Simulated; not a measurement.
# Ionisation potential and electron affinity of NiS2 (pentagonal sheet)

Wanted: ionisation potential and electron affinity of NiS2 (pentagonal sheet) from density functionals and G0W0.

Main program and level: unnamed code; density functionals and G0W0, plane waves, PAW, Coulomb interaction cut off across the vacuum.

In doubt: one-shot GW on d or f shells is unsure (step 5), so the values of those runs are not to be relied on.

**1. The structure**

The cell holds 6 atoms: 2 Ni and 4 S. Its edges and angles: a = 5.219 Å, b = 5.330 Å, c = 25.500 Å, α = 90.0°, β = 90.0°, γ = 90.0°. Vacuum lies along c.

The structure was relaxed with PBE. The runs that relaxed it are not among those shown. The default PAW set here is soft_2. Its files were made with PBE. The Coulomb interaction is cut off across the vacuum.

**2. PBE, 4×4×1 mesh**

Levels along a band path, at the cheap level, show where the edges lie and whether the meshes to come will hold them.

This step: DFT, PBE, plane waves, PAW.

File input.yaml:

```yaml
crystal:
  lattice:
    - [5.2194619928, 0.0, 0.0]
    - [0.0, 5.3295523512, 0.0]
    - [0.0, 0.0, 25.5]
  atoms:
    - { symbol: Ni, position: [0.0, 0.0, 0.5] }
    - { symbol: Ni, position: [0.5, 0.5, 0.5] }
    - { symbol: S, position: [0.1173714194, 0.3756028485, 0.4774467022] }
    - { symbol: S, position: [0.8826285806, 0.6243971515, 0.5225532978] }
    - { symbol: S, position: [0.3826285806, 0.8756028485, 0.4774467022] }
    - { symbol: S, position: [0.6173714194, 0.1243971515, 0.5225532978] }
  periodic: [true, true, false]
kpoints:
  mp_grid: { grid: [4, 4, 1] }
  band_path:
    path: [[0, 0, 0], [0.5, 0, 0], [0.5, 0.5, 0], [0, 0.5, 0], [0, 0, 0]]
    npoints: 10
hamiltonian:
  xc: pbe
scf:
  occupations: { method: fermi_dirac, width: 0.02 }
  n_extra_bands: 6
output:
  eigenvalues: true
  write_density: true
  write_potential: true
  elf: true
  volumetric_format: npy
```

On the command line:

```sh
$ dft run input.yaml --threads 8 --pin off --max-ram 17510MiB --backend cpu --events-out ev --progress --plain --runs-dir out
```

Numbers of over 12 decimals in the logs are rounded to 6 here.

The program printed:

```text
scf.n_extra_bands = 6 over 30 filled bands (N_el = 60.0): the run solves 36 bands
Engine: dft, x86_64-unknown-linux-gnu
Pseudopotentials: kind: paw
Pseudopotential: Ni, paw, valence charge 18, recommended cutoff 420 eV (normal), Ni.paw
Pseudopotential: S, paw, valence charge 6, recommended cutoff 420 eV (normal), S.paw
Functional definition: PBE
  parameter kappa = 0.804
  parameter beta = 0.066725
  exchange = pbe_x(kappa = kappa, mu = beta*pi^2/3)
  correlation = pbe_c(beta = beta)
Crystal: 6 atoms, lattice volume = 709.344 Å³
Basis set: ecut = 420 eV, 13853 PW (Γ)
Bands: 36, of which v1, the nominal top of the filled ones, is band 30 counted from 1 (29 counted from 0)
Symmetry: 4 space group operations
Space group: P21/c (ITA 14), of the structure as read, at distance tolerance 8.9e-5 Å
k-points: 9 of 16
Non-local potential: Ni, projectors of the file, l = 0: 3, l = 1: 2, l = 2: 3, l = 3: 1
Non-local potential: S, projectors of the file, l = 0: 2, l = 1: 2, l = 2: 2
PAW form: soft (Blöchl's): semilocal exchange-correlation on the pseudo side does not see the compensation charge
PAW one-centre angular grid: Ni, 590 points (default); XC on 64 Gauss nodes
PAW one-centre angular grid: S, 110 points (default); XC on 64 Gauss nodes
Initial density: superposition of atomic densities (neutral atoms: chi_scale 0, normalization atom), corrected by the library's trained network
Initial wavefunctions: pseudopotential atomic-orbital guess
Functional: x = pbe(κ = 0.804, μ = 0.219515), c = pbe(β = 0.066725)
SCF iter   1: F=—  HF=-15289.252359 eV  |F-HF|=—  |Δ(HF+E_count)|=         —  Δρ=2.95e-3  dr2=2.14e-2  ethr=1.77e-3  ⟨swp⟩=16.4  Hψ=2356  notcnv=0
preconditioner: auto → Resta (q_TF=auto, 1.808 Å⁻¹)  ε∞=2.5  [insulator: Δε(μ)=0.886 eV  Ē_g=7.581 eV  σ=0.020 eV  W_gap=1.00  n_scr=78 (ndim 8)  ℏωp=9.2 eV  f_vac=0.809  D(μ)=0.00/eV (n_scr^D=0)  ε∞_Penn≈2.5  vacuum switching on, ρ_ref=4.2e-3 e/Å³]
SCF iter   2: F=—  HF=-15289.249771 eV  |F-HF|=—  |Δ(HF+E_count)|=   2.59e-3  Δρ=2.47e-3  dr2=2.28e-2  ethr=3.57e-5  ⟨swp⟩=3.9  Hψ=899  notcnv=0  defer=16
SCF iter   3: F=—  HF=-15289.256955 eV  |F-HF|=—  |Δ(HF+E_count)|=   7.18e-3  Δρ=4.03e-3  dr2=8.78e-2  ethr=3.57e-5  ⟨swp⟩=3.2  Hψ=657  notcnv=0  defer=16  recentre
SCF iter   4: F=—  HF=-15289.247286 eV  |F-HF|=—  |Δ(HF+E_count)|=   9.67e-3  Δρ=2.00e-4  dr2=1.95e-4  ethr=3.57e-5  ⟨swp⟩=3.6  Hψ=703  notcnv=0  defer=16
SCF iter   5: F=—  HF=-15289.247446 eV  |F-HF|=—  |Δ(HF+E_count)|=   1.60e-4  Δρ=1.50e-4  dr2=9.11e-5  ethr=3.24e-7  ⟨swp⟩=3.2  Hψ=743  notcnv=0  defer=16
SCF iter   6: F=—  HF=-15289.247485 eV  |F-HF|=—  |Δ(HF+E_count)|=   3.87e-5  Δρ=1.87e-5  dr2=1.86e-6  ethr=1.52e-7  ⟨swp⟩=2.8  Hψ=534  notcnv=0  defer=16
SCF iter   7: F=—  HF=-15289.247487 eV  |F-HF|=—  |Δ(HF+E_count)|=   1.99e-6  Δρ=5.32e-6  dr2=1.58e-7  ethr=3.10e-9  ⟨swp⟩=3.0  Hψ=693  notcnv=0  defer=16
SCF iter   8: F=-15289.247487 eV  HF=-15289.247487 eV  |F-HF|=9.38e-9  |Δ(HF+E_count)|=   1.72e-7  Δρ=2.32e-6  dr2=1.68e-8  ethr=1.67e-10  ⟨swp⟩=12.3  Hψ=1192  notcnv=0
SCF 1 converged in 8 iterations: F = -15289.247487 eV  dr2 = 1.68e-8
[...]
NSCF: frozen V_eff on 41 k-points
WARN: The output density's exchange-correlation potential varies sharply where the density is thin. Do not read a vacuum level from v_tot or v_xc, or from such a field of the output density. On a cell that repeats whose density bears no net charge and no dipole along the vacuum's axis use v_es (v_loc + v_h of the components); under efield.dipole_correction with no amplitude use v_es + v_field, which holds any externa [...]
SCF converged after 8 iterations
Free energy (F): -15289.247487 eV
Harris-Foulkes:  -15289.247487 eV  (|F-HF|=9.38e-9)
Internal energy: -15289.247487 eV  (E = F + TS)
E sigma→0 (E₀):  -15289.247487 eV
Fermi energy:    -4.884059 eV
--- Per-component energies (eV) ---
  E_band       = -1697.520384
  E_kinetic    = 994.381242
  E_local      = -76550.878006  (includes V_loc(G=0)·N_el)
  E_nonlocal   = 1388.709717
  E_hartree    = 37056.903409
  E_xc         = -556.464477
  E_vxc        = -566.285904  (∫ρ·V_xc dr)
  E_paw        = -5664.269022  (= ΣΔE_a)
  E_vpaw       = -1077.238823  (= ΣTr[D̂ρ^β])
  E_aug_tail   = 0.001024  (compensation charges beyond the density's cutoff)
  E_ewald      = 28042.368627
  E_smearing   = -0.000000  (= −TS)
  E_closure    = -0.000000  (closes the sum)
  Σ components = -15289.247487   (vs F -15289.247487, Δ=0.00e0)
--- Band table (eV; the first three rows and the last of 9) ---
  k-point 0: bands = [... 26 lower, -6.1554, -5.8642, -5.7567, -5.2848, -4.0046, -3.1335, -2.7260, -2.5533, ... 2 higher]
  k-point 1: bands = [... 26 lower, -6.1585, -5.9126, -5.8049, -5.4060, -4.0981, -3.7400, -3.2140, -2.3699, ... 2 higher]
  k-point 2: bands = [... 26 lower, -6.0164, -6.0164, -5.6970, -5.6970, -4.0238, -4.0238, -3.1616, -3.1616, ... 2 higher]
  k-point 8: bands = [... 26 lower, -6.3202, -6.3202, -6.0404, -6.0404, -4.4709, -4.4709, -2.1981, -2.1981, ... 2 higher]
```

It took 5 s on 8 threads of Intel Xeon 6975P-C (Granite Rapids), shared host; peak memory 1.6 GiB.

In the SCF lines HF is the Harris–Foulkes energy and dr2 the Hartree energy of the density residual, in eV; the loop may stop once dr2 is under the threshold and the program's other checks hold. Hψ counts applications of the Hamiltonian.

Numbers from this step:

- filled bands: 30
- gap: 0.8139 eV
- valence top at: Γ
- conduction bottom at: S
- least direct gap: 1.214 eV
- cell height: 25.5 Å
- thickness between outer atoms: 1.150 Å
- ionisation potential (top face): 5.285 eV
- electron affinity (top face): 4.471 eV

The gap is indirect, with the least direct gap 0.40 eV higher.

The planar mean of the electrostatic potential energy by height above the sheet's middle:

```csv
height above the sheet's middle (Å),planar mean of the electrostatic potential energy (eV)
-4.0,-0.00121
-3.5,-0.00507
-3.0,-0.0221
-2.5,-0.0999
-2.0,-0.453
-1.5,-2.16
-1.0,-8.02
-0.5,-14.9
0.0,-20.0
0.5,-14.9
1.0,-8.02
1.5,-2.16
2.0,-0.453
2.5,-0.0999
3.0,-0.0221
3.5,-0.00507
4.0,-0.00121
```

**3. HSE06, 2×2×1 mesh**

HSE06 mixes in a quarter of exact exchange at short range. Exchange couples all pairs of k points, which makes a full band path dear, so levels are read on the mesh and at chosen points.

This step: DFT, HSE06, plane waves, PAW.

input.yaml, the sections that differ from step 2:

```yaml
kpoints:
  mp_grid: { grid: [2, 2, 1] }
  band_path:
    path:
      - [0.0, 0.0, 0.0]
      - [0.5, 0.0, 0.0]
      - [0.5, 0.5, 0.0]
      - [0.0, 0.5, 0.0]
      - [0.3, 0.0, 0.0]
    npoints: 1
hamiltonian:
  xc: hse06
scf:
  occupations: { method: fixed }
  n_extra_bands: 6
  convergence: { dr2_threshold: 1.0e-10 }
# crystal, output: as in step 2
```

The program printed:

```text
[...]
exact exchange: scf.exx.singularity resolves to wigner_seitz, which cuts the screened interaction at the faces of the exchange supercell's Wigner-Seitz cell, so that each pair interacts once, at the shortest of its separations (the periodic images that this leaves out come, for a point-like exchange hole, to about 0.003 eV on a filled level). The cut falls within the interaction's reach, and what an exchange supercel [...]
[...]
davidson cushion auto → on  (no smearing: the cushion is to keep the highest requested band from converging to the state above it; pin scf.eigensolver.cushion to override)
Crystal: 6 atoms, lattice volume = 709.344 Å³
Basis set: ecut = 420 eV, 13853 PW (Γ)
Bands: 36, of which v1, the nominal top of the filled ones, is band 30 counted from 1 (29 counted from 0)
Symmetry: 4 space group operations
[...]
k-points: 4
[...]
NSCF: frozen V_eff on 5 k-points
[...]
hybrid SCF converged: 2 outer / 17 inner (+5 warm-up), last move |dexx| = 3.71e-5 eV, tail = 9.10e-7 eV
Stability not checked: this state was not tested for a lower state beside it, because the functional holds exact exchange (a hybrid, or Hartree-Fock), whose exchange loop this test does not read (fock_operator; see scf.lower_state_search)
Free energy (F): -15287.914990 eV
Frozen-core exchange: fock
[...]
Internal energy: -15287.914990 eV  (E = F + TS)
E sigma→0 (E₀):  -15287.914990 eV
Fermi energy:    -6.422904 eV
[...]
--- Band table (eV) ---
  k-point 0: bands = [... 26 lower, -7.7672, -7.3965, -6.8934, -6.4229, -3.6444, -2.5494, -2.1526, -1.9562, ... 2 higher]
  k-point 1: bands = [... 26 lower, -7.5323, -7.5323, -6.6983, -6.6983, -3.3913, -3.3913, -2.6376, -2.6376, ... 2 higher]
  k-point 2: bands = [... 26 lower, -7.6556, -7.6556, -6.5619, -6.5619, -3.4166, -3.4166, -2.1403, -2.1403, ... 2 higher]
  k-point 3: bands = [... 26 lower, -7.6337, -7.6337, -7.1087, -7.1087, -3.8782, -3.8782, -1.6125, -1.6125, ... 2 higher]
  the weakly bound empty levels are not read free of the cell's end (exact_exchange)
```

Run time: 39 s. Hardware: 8 threads; peak memory 1.7 GiB; 4.3 min of CPU time.

This step gave:

```yaml
gap: 2.460 eV
valence_top_at: k = (0.300, 0.000, 0.000)
conduction_bottom_at: S
least_direct_gap: 2.680 eV
cell_height: 25.5 Å
thickness_between_outer_atoms: 1.150 Å
ionisation_potential_top_face: 6.338 eV
electron_affinity_top_face: 3.878 eV
exact_exchange_fraction: 0.25
```

The gap stands +1.65 eV against PBE, and the valence top moves to (0.300, 0.000, 0.000).

**4. PBE0, 2×2×1 mesh**

PBE0 differs from HSE06 by long-range exchange, so the pair shows what that tail is worth.

This step: DFT, PBE0, plane waves, PAW.

input.yaml, as its differences from that of step 3:

```diff
@@ -24,3 +24,3 @@
 hamiltonian:
-  xc: hse06
+  xc: pbe0
 scf:
@@ -28,3 +28,2 @@
   n_extra_bands: 6
-  convergence: { dr2_threshold: 1.0e-10 }
 output:
```

The program printed:

```text
[...]
Crystal: 6 atoms, lattice volume = 709.344 Å³
Basis set: ecut = 420 eV, 13853 PW (Γ)
Bands: 36, of which v1, the nominal top of the filled ones, is band 30 counted from 1 (29 counted from 0)
Symmetry: 4 space group operations
[...]
k-points: 4
[...]
SCF iter   1: F=—  HF=-15289.147560 eV  |F-HF|=—  |Δ(HF+E_count)|=         —  Δρ=3.48e-3  dr2=3.19e-2  ethr=1.77e-3  ⟨swp⟩=11.5  Hψ=821  notcnv=0
[...]
--- Band table (eV) ---
  k-point 0: bands = [... 26 lower, -8.1886, -7.8172, -7.2908, -6.8250, -3.2792, -2.1729, -1.7847, -1.5832, ... 2 higher]
  k-point 1: bands = [... 26 lower, -7.9520, -7.9520, -7.0931, -7.0931, -3.0243, -3.0243, -2.2670, -2.2670, ... 2 higher]
  k-point 2: bands = [... 26 lower, -8.0788, -8.0788, -6.9538, -6.9538, -3.0501, -3.0501, -1.7647, -1.7647, ... 2 higher]
  k-point 3: bands = [... 26 lower, -8.0576, -8.0576, -7.4971, -7.4971, -3.5142, -3.5142, -1.2312, -1.2312, ... 2 higher]
  the weakly bound empty levels are not read free of the cell's end (exact_exchange)
[key lines of the parts left out:]
Free energy (F): -15288.965297 eV
Fermi energy:    -6.824955 eV
```

Elapsed: 72 s, on 8 threads; peak memory 1.6 GiB.

Numbers from this step:

| Property | Result |
| --- | --- |
| gap | 3.192 eV |
| valence top at | k = (0.300, 0.000, 0.000) |
| conduction bottom at | S |
| least direct gap | 3.401 eV |
| ionisation potential (top face) | 6.707 eV |
| electron affinity (top face) | 3.514 eV |

The gap stands +2.38 eV against PBE, and the valence top moves to (0.300, 0.000, 0.000).

**5. G0W0@PBE, 168 bands, 4×4×1 mesh**

Now the one-shot GW correction: screening in the RPA, then the self-energy of the levels asked for.

This step: G0W0 on PBE, plane waves, PAW.

input.yaml, as its differences from that of step 4:

```diff
@@ -14,21 +14,12 @@
 kpoints:
-  mp_grid: { grid: [2, 2, 1] }
-  band_path:
-    path:
-      - [0.0, 0.0, 0.0]
-      - [0.5, 0.0, 0.0]
-      - [0.5, 0.5, 0.0]
-      - [0.0, 0.5, 0.0]
-      - [0.3, 0.0, 0.0]
-    npoints: 1
+  mp_grid: { grid: [4, 4, 1] }
 hamiltonian:
-  xc: pbe0
+  xc: pbe
 scf:
   occupations: { method: fixed }
-  n_extra_bands: 6
-output:
-  eigenvalues: true
-  write_density: true
-  write_potential: true
-  elf: true
-  volumetric_format: npy
+gw:
+  n_empty_bands: 138
+  ecut_chi: 19.5
+  qp_bands: [v2, c2]
+  qp_kpoints: band_edges
+  screening: { model: contour_deformation }
```

The program printed:

```text
[...]
Crystal: 6 atoms, lattice volume = 709.344 Å³
Basis set: ecut = 420 eV, 13853 PW (Γ)
Bands: 36, of which v1, the nominal top of the filled ones, is band 30 counted from 1 (29 counted from 0)
Symmetry: 4 space group operations
[...]
k-points: 9 of 16
[...]
7    32     -4.0814   -22.2270    -2.6849   -25.9739  0.6695    -2.9058    -3.0194  root ?
     8    29     -6.0404   -39.3231     6.8800   -31.4926  0.5898    -7.1085    -6.9909  root ?
     8    30     -6.0404   -39.3231     6.8800   -31.4926  0.5898    -7.1085    -6.9909  root ?
     8    31     -4.4709   -26.1091    -2.0134   -29.0753  0.6716    -3.4547    -3.5181  root
     8    32     -4.4709   -26.1091    -2.0134   -29.0753  0.6716    -3.4547    -3.5181  root
[key lines of the parts left out:]
SCF converged after 8 iterations
Free energy (F): -15289.247487 eV
Fermi energy:    -5.284847 eV
```

Elapsed: 25 s, on 8 threads; peak memory 2.7 GiB.

This step gave:

* bands summed: 168
* plane waves in the screening matrix: 131
* G0W0 gap on the mesh: 2.512 eV
* k of the valence top: 0.25, 0, 0
* k of the conduction bottom: -0.5, -0.5, 0
* starting gap on the mesh: 0.8139 eV
* least direct G0W0 gap on the computed points: 2.753 eV

The gap on the mesh goes from 0.81 eV to 2.51 eV, a correction of +1.70 eV, though a band edge has moved to another state.

(Continued in part 2 of 2.)

[Paths, hosts, dates, memory and timing lines, banners, echoed tables and standing remarks are left out of the program output.]

[Logs are printed without paths, hosts, clocks, repeated set-up lines and the standing remarks that a program may print on its own settings, such as how far it seeks lower states.]

[Runs of the session that timed out or met a known fault of the program may be left out.]

[Cells called generated may have been cut or substituted from an entry of the Crystallography Open Database or the Materials Project.]

[Hosts, paths, dates, database ids (printed as entryN), source tags and the programs' standing remarks are cut or masked in the printed files.]
